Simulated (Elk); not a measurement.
## Magnetic state of NiPd2Ru from several starts

A self-consistent run ends on one state, which hangs on the start. Several orders of NiPd2Ru are started in Elk and their energies compared.

Calculated with Elk 11.2.3 (patched build); PBE; all-electron APW+lo, Dirac cores, scalar-relativistic bands.

**1. Starting point**

It takes space group P4/mmm (No. 123, tetragonal). Conventional cell: a = 3.965 Å, b = 3.965 Å, c = 3.741 Å, α = 90.00°, β = 90.00°, γ = 90.00°. Nearest to Ru lie 8 Pd at 2.73 Å and 4 Ni at 2.80 Å. Ni has 8 Pd at 2.73 Å and 4 Ru at 2.80 Å nearest. Pd has 4 Ru at 2.73 Å and 4 Ni at 2.73 Å and 4 Pd at 2.80 Å nearest. invented: FeNiPt2 (P4/mmm) with Pd for Pt, Ru for Fe. Farther neighbours are not listed.

Structure file:

```cif
data_structure
_symmetry_space_group_name_H-M 'P 1'
_symmetry_Int_Tables_number 1
_cell_length_a 3.9652
_cell_length_b 3.9652
_cell_length_c 3.7409
_cell_angle_alpha 90.000
_cell_angle_beta 90.000
_cell_angle_gamma 90.000
_cell_volume 58.82
loop_
_atom_site_label
_atom_site_type_symbol
_atom_site_fract_x
_atom_site_fract_y
_atom_site_fract_z
_atom_site_occupancy
Ru1 Ru 0.00000 0.00000 0.00000 1
Ni2 Ni 0.50000 0.50000 0.00000 1
Pd3 Pd 0.50000 0.00000 0.50000 1
Pd4 Pd 0.00000 0.50000 0.50000 1
```

The cell is a made-up one and need not be a known phase.

The settings of this session are not all sound (see the inputs), so it shows what such settings give, not the properties of the crystal.

**2. Start 1: ferro +**

Parallel moments need no larger cell; this start tests for a ferromagnetic state only.

Moments are seeded by fields in the spheres (the last three columns under atoms), set against the wanted direction and reduced each loop.

Input file elk.in:

```
tasks
  0
  33
  73

xctype
  20

rgkmax
  7.0

nempty
  3

swidth
  0.003

reducebf
  0.5

epsengy
  1e-05

maxscl
  100

lmaxi
  2

spinpol
  .true.

sppath
  './'

avec
  7.49316848553 0.00000000000 0.00000000000
  0.00000000000 7.49316848553 0.00000000000
  0.00000000000 0.00000000000 7.06919520139

atoms
  3
  'Ru.in'
  1
  0.0000000000 0.0000000000 0.0000000000   0.000000 0.000000 0.000000
  'Ni.in'
  1
  0.5000000000 0.5000000000 0.0000000000   0.000000 0.000000 -0.050000
  'Pd.in'
  2
  0.5000000000 0.0000000000 0.5000000000   0.000000 0.000000 0.000000
  0.0000000000 0.5000000000 0.5000000000   0.000000 0.000000 0.000000

ngridk
  4 4 4

plot3d
  0 0 0
  1 0 0
  0 1 0
  0 0 1
  20 20 19
```

On the command line:

```console
> OMP_NUM_THREADS=4 elk
```

Numbers of over 12 decimals in the logs are rounded to 6 here.

Output:

```text
Warning(init1): few empty states an atom for a second variation :    3.000000000
 they are its basis, with spin, DFT+U, afieldc (12 by default), in Hartree-Fock and RDMFT; 30 and more for pressures
Warning(gndstate): core states of species 2 leak from the muffin-tin :   0.2732917936E-03

--- INFO.OUT ---
┌─────────────────────────┐
│ Elk code version 11.2.3 │
└─────────────────────────┘

All units are atomic (Hartree, Bohr, etc.)

┌─────────────────────────────────────────────────┐
│ Ground-state run starting from atomic densities │
└─────────────────────────────────────────────────┘

Lattice vectors :
   7.493168486       0.000000000       0.000000000
   0.000000000       7.493168486       0.000000000
   0.000000000       0.000000000       7.069195201

Reciprocal lattice vectors :
  0.8385218242       0.000000000       0.000000000
   0.000000000      0.8385218242       0.000000000
   0.000000000       0.000000000      0.8888119691

Unit cell volume      :    396.9181604
Brillouin zone volume :   0.6249404492

Muffin-tin inner radius fraction :   0.1000000000E-01

Nuclei treated as point charges

Species : 1 (Ru)
 parameters loaded from : Ru.in
 name : ruthenium
 nuclear charge    :   -44.00000000
 electronic charge :    44.00000000
 atomic mass :    184239.3393
 muffin-tin radius :    2.550377336
 number of radial points in muffin-tin :   1193
 inner part over the whole radius :   0.9886315029E-02
 number on inner part of muffin-tin    :    848
 approximate nuclear radius :   0.8462081736E-04
 number of mesh points to nuclear radius :    422
 atomic positions (lattice), magnetic fields (Cartesian) :
  1 :   0.00000000  0.00000000  0.00000000    0.00000000  0.00000000  0.00000000

Species : 2 (Ni)
 parameters loaded from : Ni.in
 name : nickel
 nuclear charge    :   -28.00000000
 electronic charge :    28.00000000
 atomic mass :    106991.5231
 muffin-tin radius :    2.400000000
 number of radial points in muffin-tin :    993
 inner part over the whole radius :   0.9944305101E-02
 number on inner part of muffin-tin    :    701
 approximate nuclear radius :   0.7325707712E-04
 number of mesh points to nuclear radius :    335
 atomic positions (lattice), magnetic fields (Cartesian) :
  1 :   0.50000000  0.50000000  0.00000000    0.00000000  0.00000000 -0.05000000

Species : 3 (Pd)
 parameters loaded from : Pd.in
 name : palladium
 nuclear charge    :   -46.00000000
 electronic charge :    46.00000000
 atomic mass :    193991.7927
 muffin-tin radius :    2.550377336
 number of radial points in muffin-tin :    993
 inner part over the whole radius :   0.9840988685E-02
 number on inner part of muffin-tin    :    706
 approximate nuclear radius :   0.8586907259E-04
 number of mesh points to nuclear radius :    353
 atomic positions (lattice), magnetic fields (Cartesian) :
  1 :   0.50000000  0.00000000  0.50000000    0.00000000  0.00000000  0.00000000
  2 :   0.00000000  0.50000000  0.50000000    0.00000000  0.00000000  0.00000000

Total number of atoms per unit cell :    4
Total muffin-tin volume :    266.3660525
 ratio of muffin-tin to unit cell volume :   0.6710855767

Spin treatment :
 spin-polarised
 global magnetic field (Cartesian) :    0.000000000       0.000000000       0.000000000
 collinear magnetisation in z-direction

Number of Bravais lattice symmetries :   16
Number of crystal symmetries         :   16
Crystal has inversion symmetry
Real symmetric eigensolver will be used

k-point grid :      4     4     4
k-point offset :    0.000000000       0.000000000       0.000000000
k-point set is reduced with full crystal symmetry group
Total number of k-points :       18

Muffin-tin radius times maximum |G+k| :    7.000000000
 using average radius
Maximum |G+k| for APW functions       :    2.785755871
Maximum (1/2)|G+k|²                   :    3.880217886
Maximum |G| for potential and density :    12.00000000
Constant for pseudocharge density :    8
 order of it for each species :   15  15  15
 order of it for pair densities of each species (exact exchange by exxq0 0: 15) :   10   8  10
Radial integration step length :    1

G-vector grid sizes :     30    30    28
Number of G-vectors :    11643

Maximum angular momentum used for
 APW functions            :    8
 outer part of muffin-tin :    6
 inner part of muffin-tin :    2

Total nuclear charge    :   -164.0000000
Total core charge       :    96.00000000
Total valence charge    :    68.00000000
Total excess charge     :    0.000000000
Total electronic charge :    164.0000000

Effective Wigner radius, rₛ :   0.8328935601

Number of empty states         :     12
Total number of valence states :     94
Total number of core states    :     96

Third-order local-orbitals added for an l without core states : T
Total number of local-orbitals :     76

Exchange-correlation functional :     20     0     0
 Perdew-Burke-Ernzerhof, Phys. Rev. Lett. 77, 3865 (1996)
 gradient requirement :    1
 generalised gradient approximation (GGA)

Smearing type :    3
 Fermi-Dirac
Smearing width :   0.3000000000E-02
Effective electronic temperature (K) :    947.3250744

Mixing type :    3
 Broyden mixing, J. Phys. A: Math. Gen. 17, L317 (1984)

Kohn-Sham potential initialised from atomic data

┌──────────────────────────────┐
│ Self-consistent loop started │
└──────────────────────────────┘

┌─────────────────┐
│ Loop number : 1 │
└─────────────────┘

Energies :
 Fermi                       :     0.189354
 sum of occupied eigenvalues :     -9624.3970643609
 electron kinetic            :      16780.841757632
 core electron kinetic       :      16167.900605313
 Coulomb                     :     -32441.222650451
 Coulomb potential           :     -25802.965428595
 nuclear-nuclear             :     -2132.5329164575
 electron-nuclear            :     -34885.530308192
 Hartree                     :      4576.8405741985
 Madelung                    :     -19539.739936154
 xc potential                :     -602.25934690727
 xc effective B-field        :    -0.13185694473614E-02
 external B-field            :      0.000000
 exchange                    :     -475.91883811826
 correlation                 :     -8.600868
 electron entropic           :    -0.57489456405252E-02
 total energy                :     -16144.906347930
 (external B-field energy excluded from total)

Density of states at Fermi energy :    192.4030141
 (states/Hartree/unit cell)

Estimated indirect band gap :   0.7042193480E-03
 from k-point 16 to k-point 7
Estimated direct band gap   :   0.7245831149E-03
 at k-point 16

Charges :
 core                        :    96.00000000
 valence                     :    68.00000000
 interstitial                :    5.001776209
[...]
total calculated charge     :    163.9984695
 total charge                :    164.0000000
 error                       :   0.1530504162E-02

Moments :
 interstitial                :   0.1533045070E-01
 muffin-tins
  species : 1 (Ru)
   atom 1                    :   0.6044650658E-01
  species : 2 (Ni)
   atom 1                    :   0.2138347984
  species : 3 (Pd)
   atom 1                    :   0.7816833802E-01
   atom 2                    :   0.7816833802E-01
 total in muffin-tins        :   0.4306179810
 total moment                :   0.4459484317

┌─────────────────┐
│ Loop number : 2 │
└─────────────────┘

Energies :
 Fermi                       :     0.187749
 sum of occupied eigenvalues :     -9624.6494133326
 electron kinetic            :      16781.018088423
 core electron kinetic       :      16167.424048076
 Coulomb                     :     -32442.214788615
 Coulomb potential           :     -25802.402081856
 nuclear-nuclear             :     -2132.5329164575
 electron-nuclear            :     -34888.177358920
 Hartree                     :      4578.4954867618
 Madelung                    :     -19541.013747687
 xc potential                :     -603.25031697595
 xc effective B-field        :    -0.15076217399395E-02
 external B-field            :      0.000000
 exchange                    :     -475.94926754771
 correlation                 :     -8.600177
 electron entropic           :    -0.58255417466671E-02
 total energy                :     -16145.751970254
 (external B-field energy excluded from total)

Density of states at Fermi energy :    196.3741904
 (states/Hartree/unit cell)

Estimated indirect band gap :   0.5521980790E-03
 from k-point 18 to k-point 7
Estimated direct band gap   :   0.1855489927E-02
 at k-point 16

Charges :
 core                        :    96.00000000
 valence                     :    68.00000000
 interstitial                :    4.968797373
 muffin-tins (core leakage)
  species : 1 (Ru)
   atom 1                    :    43.45074333     ( -0.2747318000E-06)
  species : 2 (Ni)
   atom 1                    :    28.71304941     (  0.2636328865E-03)
  species : 3 (Pd)
   atom 1                    :    43.43370494     ( -0.6835511392E-06)
   atom 2                    :    43.43370494     ( -0.6835511392E-06)
 total in muffin-tins        :    159.0312026
 total calculated charge     :    163.9984773
 total charge                :    164.0000000
 error                       :   0.1522732837E-02

Moments :
 interstitial                :   0.9137129569E-02
 muffin-tins
  species : 1 (Ru)
   atom 1                    :   0.7089864508E-01
  species : 2 (Ni)
   atom 1                    :   0.2317298859
  species : 3 (Pd)
   atom 1                    :   0.7398061788E-01
   atom 2                    :   0.7398061788E-01
 total in muffin-tins        :   0.4505897667
 total moment                :   0.4597268963

RMS change in Kohn-Sham potential (target) :    2.543404429     (  0.1000000000E-05)
Absolute change in total energy (target)   :   0.8456223242     (  0.1000000000E-04)

[... loops 3 to 40 left out ...]

┌──────────────────┐
│ Loop number : 41 │
└──────────────────┘

Energies :
 Fermi                       :     0.285896
 sum of occupied eigenvalues :     -9611.9048159801
 electron kinetic            :      16800.679191795
 core electron kinetic       :      16166.947407498
 Coulomb                     :     -32461.635295054
 Coulomb potential           :     -25779.353911321
 nuclear-nuclear             :     -2132.5329164575
 electron-nuclear            :     -34951.960445707
 Hartree                     :      4622.8580671107
 Madelung                    :     -19571.958339394
 xc potential                :     -633.15842768831
 xc effective B-field        :    -0.71668036009610E-01
 external B-field            :      0.000000
 exchange                    :     -477.17384263255
 correlation                 :     -8.587715
 electron entropic           :    -0.48829684263870E-02
 total energy                :     -16146.722544213
 (external B-field energy excluded from total)

Density of states at Fermi energy :    166.0972997
 (states/Hartree/unit cell)

Estimated indirect band gap :   0.2356781506E-03
 from k-point 5 to k-point 15
Estimated direct band gap   :   0.8607434677E-03
 at k-point 5

Charges :
 core                        :    96.00000000
 valence                     :    68.00000000
 interstitial                :    4.157204449
 muffin-tins (core leakage)
  species : 1 (Ru)
   atom 1                    :    42.63571148     ( -0.2774210053E-06)
  species : 2 (Ni)
   atom 1                    :    27.13071632     (  0.2732917771E-03)
  species : 3 (Pd)
   atom 1                    :    45.03818387     ( -0.6840106828E-06)
   atom 2                    :    45.03818387     ( -0.6840106828E-06)
 total in muffin-tins        :    159.8427956
 total calculated charge     :    163.9986032
 total charge                :    164.0000000
 error                       :   0.1396805694E-02

Moments :
 interstitial                :   0.5811138683E-01
 muffin-tins
  species : 1 (Ru)
   atom 1                    :    1.815260925
  species : 2 (Ni)
   atom 1                    :   0.9168446560
  species : 3 (Pd)
   atom 1                    :   0.3894147119
   atom 2                    :   0.3894147119
 total in muffin-tins        :    3.510935005
 total moment                :    3.569046392

RMS change in Kohn-Sham potential (target) :   0.2513634614E-06 (  0.1000000000E-05)
Absolute change in total energy (target)   :   0.7556012861E-05 (  0.1000000000E-04)

Convergence targets achieved

┌──────────────────┐
│ Loop number : 42 │
└──────────────────┘

Energies :
 Fermi                       :     0.285896
 sum of occupied eigenvalues :     -9611.9048089727
 electron kinetic            :      16800.679197263
 core electron kinetic       :      16166.947409542
 Coulomb                     :     -32461.635295012
 Coulomb potential           :     -25779.353911500
 nuclear-nuclear             :     -2132.5329164575
 electron-nuclear            :     -34951.960444261
 Hartree                     :      4622.8580657066
 Madelung                    :     -19571.958339262
 xc potential                :     -633.15842509079
 xc effective B-field        :    -0.71669798249074E-01
 external B-field            :      0.000000
 exchange                    :     -477.17384345451
 correlation                 :     -8.587715
 electron entropic           :    -0.48829036309325E-02
 total energy                :     -16146.722539342
 (external B-field energy excluded from total)

Density of states at Fermi energy :    166.0951687
 (states/Hartree/unit cell)

Estimated indirect band gap :   0.2352077073E-03
 from k-point 5 to k-point 1
Estimated direct band gap   :   0.8605547643E-03
 at k-point 5

Charges :
 core                        :    96.00000000
 valence                     :    68.00000000
 interstitial                :    4.157204715
 muffin-tins (core leakage)
  species : 1 (Ru)
   atom 1                    :    42.63571103     ( -0.2774212504E-06)
  species : 2 (Ni)
   atom 1                    :    27.13071627     (  0.2732917936E-03)
  species : 3 (Pd)
   atom 1                    :    45.03818399     ( -0.6840089029E-06)
   atom 2                    :    45.03818399     ( -0.6840089029E-06)
 total in muffin-tins        :    159.8427953
 total calculated charge     :    163.9986032
 total charge                :    164.0000000
 error                       :   0.1396807316E-02

Moments :
 interstitial                :   0.5811247929E-01
 muffin-tins
  species : 1 (Ru)
   atom 1                    :    1.815287912
  species : 2 (Ni)
   atom 1                    :   0.9168478246
  species : 3 (Pd)
   atom 1                    :   0.3894211632
   atom 2                    :   0.3894211632
 total in muffin-tins        :    3.510978063
 total moment                :    3.569090543

┌──────────────────────────────┐
│ Self-consistent loop stopped │
└──────────────────────────────┘

Warning : core states of species 2 leak from the muffin-tin :   0.2732917936E-03

Wrote STATE.OUT
```

The job ended after 1.7 min (4 threads of Arm Neoverse V2, shared host; peak memory 0.42 GiB).

Spin moment in the muffin-tin sphere by atom:

| atom | spin moment in the muffin-tin sphere (μB) |
| --- | --- |
| Ru1 | 1.82 |
| Ni2 | 0.92 |
| Pd3 | 0.39 |
| Pd4 | 0.39 |

Numbers from this step:

| Property | Result |
| --- | --- |
| density of states at the Fermi level | 6.104 states/eV/cell |
| moment between the spheres | 0.05811 μB |
| magnetization | 3.569 μB |
| final state | ferromagnetic |

After 42 cycles the largest moment stands at 1.82 μB.

(Continued in part 2 of 3.)

[Logs and program files are shortened in this print: banners, set-up blocks, solver, clock and traceback lines can be left out without a mark of their own.]

[Logs are printed without paths, hosts, clocks, repeated set-up lines and the standing remarks that a program may print on its own settings, such as how far it seeks lower states.]

[Hosts, paths, dates, database ids (printed as entryN), source tags and the programs' standing remarks are cut or masked in the printed files.]

[Where a cell is said to come from a database of computed structures, the database is the Materials Project.]
